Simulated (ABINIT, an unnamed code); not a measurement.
# CeSnS3 (Pm-3m): zone-centre phonons, part 5 of 5

Which modes does CeSnS3 (Pm-3m) have at the zone centre?

ABINIT 10.8.3; DFT PBE, scalar-relativistic, plane waves, PseudoDojo norm-conserving, 4f in core pseudopotentials.

So far. Step 4 (Zone-centre response): The acoustic modes at Γ come out as far as 1.9 cm⁻¹ from zero, where they should vanish, a small numerical error. The lowest optical mode is imaginary, 135i cm⁻¹, an instability at this level and on this k mesh. Step 5 (Modes with the sum rule): The rule moves no optical mode by more than 0.2 cm⁻¹.

The structure was built from a prototype and need not be the compound's stable phase.

## (7) Cross-check with the unnamed code

The same cell goes through another code at the same cutoff. The potentials differ.

This step: DFT PBE, scalar-relativistic, plane waves, norm-conserving pseudopotentials, 4f in core (unnamed code).

The input, input.yaml:

```yaml
crystal:
  lattice:
    - [5.5019106131, 0.0, 0.0]
    - [0.0, 5.5019106131, 0.0]
    - [0.0, 0.0, 5.5019106131]
  atoms:
    - { symbol: Sn, position: [0.0, 0.0, 0.0] }
    - { symbol: Ce, position: [0.5, 0.5, 0.5] }
    - { symbol: S, position: [0.5, 0.5, 0.0] }
    - { symbol: S, position: [0.5, 0.0, 0.5] }
    - { symbol: S, position: [0.0, 0.5, 0.5] }
kpoints:
  mp_grid: { grid: [6, 6, 6] }
hamiltonian:
  xc: pbe
  pseudopotentials:
    kind: nc
    paw: { Ce: "pseudopotentials/pbe/nc/lanthanide_3plus/Ce.nc.paw" }
    accuracy: standard
scf:
  occupations: { method: fermi_dirac, width: 0.27211 }
output:
  eigenvalues: true
basis:
  ecutwfc: 870.764
phonons:
  method: dfpt
```

Launch:

```sh
$ dft run input.yaml --threads 4 --pin off --max-ram 8192MiB --backend cpu --events-out ev --progress --plain --runs-dir out
```

Numbers of over 12 decimals in the logs are rounded to 6 here.

What it wrote:

```text
Warning: basis.ecutwfc = 870.764 eV is below the records' recommended 979.609905 eV, and the density's cutoff is lower with it unless basis.ecutrho_ratio is high enough to keep the records' density cutoff: compare with a run at a higher cutoff
band count auto-derived: 30, from the close of a first SCF at 27 (N_el = 43.0; filled up to band 22; 27 by the electrons, moments and atoms)
zone centre: on kpoints.mp_grid the ground state, and the responses unless they are solved on pairs of k-points, stand on 64 of the mesh's 216 k-points, reduced under 8 symmetry operations, with k and −k counted as one. Each operation leaves every solved displacement unchanged or reverses it
Engine: dft, aarch64-unknown-linux-gnu
Pseudopotentials: kind: nc
Pseudopotential: Sn, nc, valence charge 14, recommended cutoff 979.609905 eV (normal), Sn.nc.paw (PseudoDojo's, or run here from an input of PseudoDojo's; its table is named by hamiltonian.pseudopotentials.accuracy)
Pseudopotential: Ce, nc, valence charge 11, recommended cutoff 653.07327 eV (normal), <dir>
Pseudopotential: S, nc, valence charge 6, recommended cutoff 770 eV (normal), S.nc.paw (PseudoDojo's, or run here from an input of PseudoDojo's; its table is named by hamiltonian.pseudopotentials.accuracy)
Functional definition: PBE
  parameter kappa = 0.804
  parameter beta = 0.066725
  exchange = pbe_x(kappa = kappa, mu = beta*pi^2/3)
  correlation = pbe_c(beta = beta)
Crystal: 5 atoms, lattice volume = 166.548 Å³
Basis set: ecut = 870.764 eV, 9771 PW (Γ), exchange–correlation on 108×108×108 points (8 copies of the dense FFT grid, shifted against one another)
Bands: 27, of which v1, the nominal top of the filled ones, is band 22 counted from 1 (21 counted from 0)
Symmetry: 48 space group operations
k-points: 64 of 216 (irreducible under 8 space group operations)
Non-local potential: Sn, projectors of the file, l = 0: 2, l = 1: 2, l = 2: 2, l = 3: 2
Non-local potential: Ce, projectors of the file, l = 0: 2, l = 1: 2, l = 2: 2, l = 3: 1
Non-local potential: S, projectors of the file, l = 0: 2, l = 1: 2, l = 2: 2
Initial density: superposition of atomic densities (chi_scale 0.1, normalization cell, long waves kept (reshape's long-wave potential 0.00 eV rms))
Initial wavefunctions: pseudopotential atomic-orbital guess
Functional: x = pbe(κ = 0.804, μ = 0.219515), c = pbe(β = 0.066725)
SCF iter   1: F=—  HF=-4021.508378 eV  |F-HF|=—  |Δ(HF+E_count)|=         —  Δρ=3.50e-2  dr2=8.94e0  ethr=3.10e-3  ⟨swp⟩=7.4  Hψ=8867  notcnv=0
preconditioner: auto → Kerker (q_TF=auto, 2.177 Å⁻¹)  [metal: Δε(μ)=0.111 eV  Ē_g=7.071 eV  σ=0.272 eV  W_gap=0.10  n_scr=26 (ndim 8)  ℏωp=14.4 eV  f_vac=0.000  D(μ)=2.72/eV (n_scr^D=18)]
SCF iter   2: F=—  HF=-4019.928796 eV  |F-HF|=—  |Δ(HF+E_count)|=    1.58e0  Δρ=2.38e-2  dr2=4.96e0  ethr=3.10e-3  ⟨swp⟩=3.4  Hψ=3144  notcnv=0
SCF iter   3: F=—  HF=-4018.228754 eV  |F-HF|=—  |Δ(HF+E_count)|=    1.70e0  Δρ=6.55e-3  dr2=1.69e-1  ethr=3.10e-3  ⟨swp⟩=3.0  Hψ=3558  notcnv=0  defer=5
SCF iter   4: F=—  HF=-4018.196392 eV  |F-HF|=—  |Δ(HF+E_count)|=   3.24e-2  Δρ=2.27e-3  dr2=1.94e-2  ethr=3.92e-4  ⟨swp⟩=2.4  Hψ=3145  notcnv=0
SCF iter   5: F=—  HF=-4018.200592 eV  |F-HF|=—  |Δ(HF+E_count)|=   4.20e-3  Δρ=7.02e-4  dr2=1.81e-3  ethr=4.51e-5  ⟨swp⟩=2.2  Hψ=2667  notcnv=0
SCF iter   6: F=—  HF=-4018.201734 eV  |F-HF|=—  |Δ(HF+E_count)|=   1.14e-3  Δρ=2.17e-4  dr2=1.47e-4  ethr=4.20e-6  ⟨swp⟩=2.0  Hψ=2783  notcnv=0
SCF iter   7: F=—  HF=-4018.201871 eV  |F-HF|=—  |Δ(HF+E_count)|=   1.37e-4  Δρ=7.35e-5  dr2=1.27e-5  ethr=3.43e-7  ⟨swp⟩=2.2  Hψ=2787  notcnv=0
SCF iter   8: F=—  HF=-4018.202018 eV  |F-HF|=—  |Δ(HF+E_count)|=   1.47e-4  Δρ=2.10e-5  dr2=1.18e-6  ethr=2.96e-8  ⟨swp⟩=2.0  Hψ=2612  notcnv=0
SCF iter   9: F=—  HF=-4018.202020 eV  |F-HF|=—  |Δ(HF+E_count)|=   2.09e-6  Δρ=5.97e-6  dr2=1.16e-7  ethr=2.74e-9  ⟨swp⟩=2.0  Hψ=2715  notcnv=0
SCF iter  10: F=-4018.202020 eV  HF=-4018.202020 eV  |F-HF|=3.17e-8  |Δ(HF+E_count)|=   7.46e-8  Δρ=2.65e-6  dr2=4.24e-8  ethr=2.33e-10  ⟨swp⟩=6.1  Hψ=6086  notcnv=0
SCF 1, on 27 bands, converged in 10 iterations: F = -4018.202020 eV; the run's SCF on all bands comes behind
Bands: 30, of which v1, the nominal top of the filled ones, is band 22 counted from 1 (21 counted from 0)
Initial density: handed on by an earlier stage of this run
iter 1 solved again at ethr=1.54e-7 eV; its pass at ethr=3.10e-3 eV (dr2=6.61e-5 eV) is discarded
SCF iter   1: F=—  HF=-4018.201898 eV  |F-HF|=—  |Δ(HF+E_count)|=         —  Δρ=2.95e-6  dr2=4.64e-8  ethr=1.54e-7  ⟨swp⟩=4.0  Hψ=16599  notcnv=0
preconditioner: auto → Kerker (q_TF=auto, 2.177 Å⁻¹)  [metal: Δε(μ)=0.007 eV  Ē_g=7.717 eV  σ=0.272 eV  W_gap=0.01  n_scr=26 (ndim 8)  ℏωp=14.4 eV  f_vac=0.008  D(μ)=3.23/eV (n_scr^D=18)]
SCF iter   2: F=—  HF=-4018.202020 eV  |F-HF|=—  |Δ(HF+E_count)|=   1.23e-4  Δρ=1.08e-6  dr2=8.00e-9  ethr=1.08e-10  ⟨swp⟩=3.3  Hψ=3849  notcnv=0
SCF iter   3: F=—  HF=-4018.202020 eV  |F-HF|=—  |Δ(HF+E_count)|=  3.29e-10  Δρ=5.11e-7  dr2=1.61e-9  ethr=1.86e-11  ⟨swp⟩=1.2  Hψ=1931  notcnv=0
SCF iter   4: F=—  HF=-4018.202020 eV  |F-HF|=—  |Δ(HF+E_count)|=  1.02e-10  Δρ=9.34e-8  dr2=3.23e-11  ethr=3.74e-12  ⟨swp⟩=2.0  Hψ=2539  notcnv=0
SCF iter   5: F=-4018.202020 eV  HF=-4018.202020 eV  |F-HF|=1.36e-12  |Δ(HF+E_count)|=  1.77e-11  Δρ=2.94e-8  dr2=2.40e-12  ethr=1.00e-12  ⟨swp⟩=11.4  Hψ=12031  notcnv=0
SCF 2 converged in 5 iterations: F = -4018.202020 eV  dr2 = 2.40e-12
DFPT response loops at Γ: preconditioner auto → Kerker (q_TF=auto, 2.177 Å⁻¹) (partly filled bands, converged f_vac=0.008); β = 1.00, the filter's whole step (`scf.mixing.beta` (0.50) is not read by the response loops under this deck's `scf.mixing.preconditioner`; to damp them name `kerker` or `kerker_dos`, under which they read `scf.mixing.beta`, and type it under 1.00, their step now; both keys bind the ground state too); Broyden in place of MSR1
SCF converged after 15 iterations (10 of them on 27 bands)
Free energy (F): -4018.202020 eV
Harris-Foulkes:  -4018.202020 eV  (|F-HF|=1.36e-12)
Internal energy: -4017.371017 eV  (E = F + TS)
E sigma→0 (E₀):  -4017.786519 eV
Entropy (-TS):   -0.831004 eV (-166.201 meV/atom)
Fermi energy:    4.459547 eV
--- Per-component energies (eV) ---
  E_band       = -302.998529
  E_kinetic    = 1813.837359
  E_local      = -2270.785909  (includes V_loc(G=0)·N_el)
  E_nonlocal   = -881.173652
  E_hartree    = 893.661056
  E_xc         = -1073.145761
  E_vxc        = -752.198397  (∫ρ·V_xc dr)
  E_ewald      = -2499.764110
  E_smearing   = -0.831004  (= −TS)
  E_closure    = -0.000000  (closes the sum)
  Σ components = -4018.202020   (vs F -4018.202020, Δ=0.00e0)
--- Band table (eV; the first three rows and the last of 64) ---
  k-point 0: bands = [... 18 lower, 3.7372, 4.3176, 4.3176, 4.3176, 6.4576, 6.4576, 6.4576, 7.0860, ... 4 higher]
  k-point 1: bands = [... 18 lower, 3.6736, 3.7420, 4.2811, 4.2811, 6.0624, 6.3193, 6.3193, 7.1134, ... 4 higher]
  k-point 2: bands = [... 18 lower, 3.4018, 3.5541, 4.2697, 4.2697, 5.3536, 6.0561, 6.0561, 7.1707, ... 4 higher]
  k-point 63: bands = [... 18 lower, 1.8843, 4.4696, 4.4696, 4.4696, 6.3530, 6.3530, 6.3530, 10.3212, ... 4 higher]
--- Phonons (Γ-DFPT): 4 representative perturbations + reference, on 64 of 216 k-points (Σ response iterations 13) ---
  k mesh reduced under 8 symmetry operations, with k and −k counted as one. Each operation leaves every solved displacement unchanged or reverses it
  ASR residual: 3.313e-4 → 0.000e0 eV/Å²; symmetrization residual: 7.668e-6 eV/Å²
  ASR residual per site (eV/Å²): 2.56e-6 3.31e-4 5.01e-5 5.01e-5 5.01e-5
  Γ frequencies (cm⁻¹): -135.43 -135.43 -135.43 -127.28 -127.28 -127.28 -22.45 -22.45 -22.45 0.00 0.00 0.00 327.21 327.21 327.21
  non-analytic LO–TO correction: not included (Born effective charges unavailable; polar crystals: no LO–TO splitting at Γ)
```

Wall time 2.3 min (4 threads of Arm Neoverse V1, shared host); peak memory 3.3 GiB.

This step gave:

| Item | Value |
| --- | --- |
| sum-rule residual before enforcement | 3.31e-4 eV/Å² |
| lowest optical zone-centre mode | -135.4 cm⁻¹ |

## (8) Side by side: ABINIT PseudoDojo and the unnamed code, library NC

Numbers from this step:

```
root-mean-square difference : 0.07 cm⁻¹
largest difference          : 0.13 cm⁻¹
```

The 12 of 12 modes that differ most. Frequencies side by side:

```tsv
q (reciprocal lattice)	mode	ABINIT PseudoDojo (cm⁻¹)	unnamed code, library NC (cm⁻¹)
0 0 0	1	-135.3	-135.4
0 0 0	2	-135.3	-135.4
0 0 0	3	-135.3	-135.4
0 0 0	4	-127.2	-127.3
0 0 0	5	-127.2	-127.3
0 0 0	6	-127.2	-127.3
0 0 0	7	-22.48	-22.45
0 0 0	8	-22.48	-22.45
0 0 0	9	-22.48	-22.45
0 0 0	13	327.2	327.2
0 0 0	14	327.2	327.2
0 0 0	15	327.2	327.2
```

At the zone centre the largest difference (acoustic modes at Γ apart) is 0.04 % of the highest mode.

## (9) Results

| Quantity | Value |
| --- | --- |
| space group after relaxation | Pm-3m |
| volume per atom | 33.3 Å³ |
| highest optical zone-centre mode (no LO-TO term) | 327.2 cm⁻¹ |
| lowest optical zone-centre mode | -135.3 cm⁻¹ |
| imaginary optical modes at the zone centre (no q mesh in this session) | yes |
| largest difference from the unnamed code, library NC | 0.13 cm⁻¹ |

At the PBE level the optical modes of CeSnS3 (Pm-3m) at the zone centre run from 135i to 327 cm⁻¹, so the structure is a saddle point, with 9 modes beyond 10i cm⁻¹ there. ABINIT PseudoDojo and the unnamed code, library NC agree to 0.13 cm⁻¹ (0.04 % of the highest mode compared) on all solved modes but the acoustic ones at Γ, without the LO-TO term. These are harmonic frequencies: anharmonic shifts and widths and the lattice's thermal expansion are left out. The Fermi-Dirac smearing of 0.01 Ha is an electronic temperature of 3158 K, which adds a pressure of its own and can shift the volume and soft modes. Spin-orbit coupling is left out, which can matter for the heavy elements here. In a metal the frequencies hang on the k mesh and the smearing, most of all near Kohn anomalies. The runs are without spin polarisation, although the cell has an odd electron count or an open d or f shell, so a magnetic state was not tested. The 4f electrons are frozen in the core as for a trivalent ion, so their moments and any magnetic order are left out. The unnamed code warns that the cutoff lies 11 % under the one recommended for these files; agreement at one cutoff is not convergence. The structure is a hypothetical one, built on a prototype.

[Host names and launcher messages were left out of these logs when they were recorded.]

[Logs are printed without paths, hosts, clocks, repeated set-up lines and the standing remarks that a program may print on its own settings, such as how far it seeks lower states.]

[Hosts, paths, dates, database ids (printed as entryN), source tags and the programs' standing remarks are cut or masked in the printed files.]
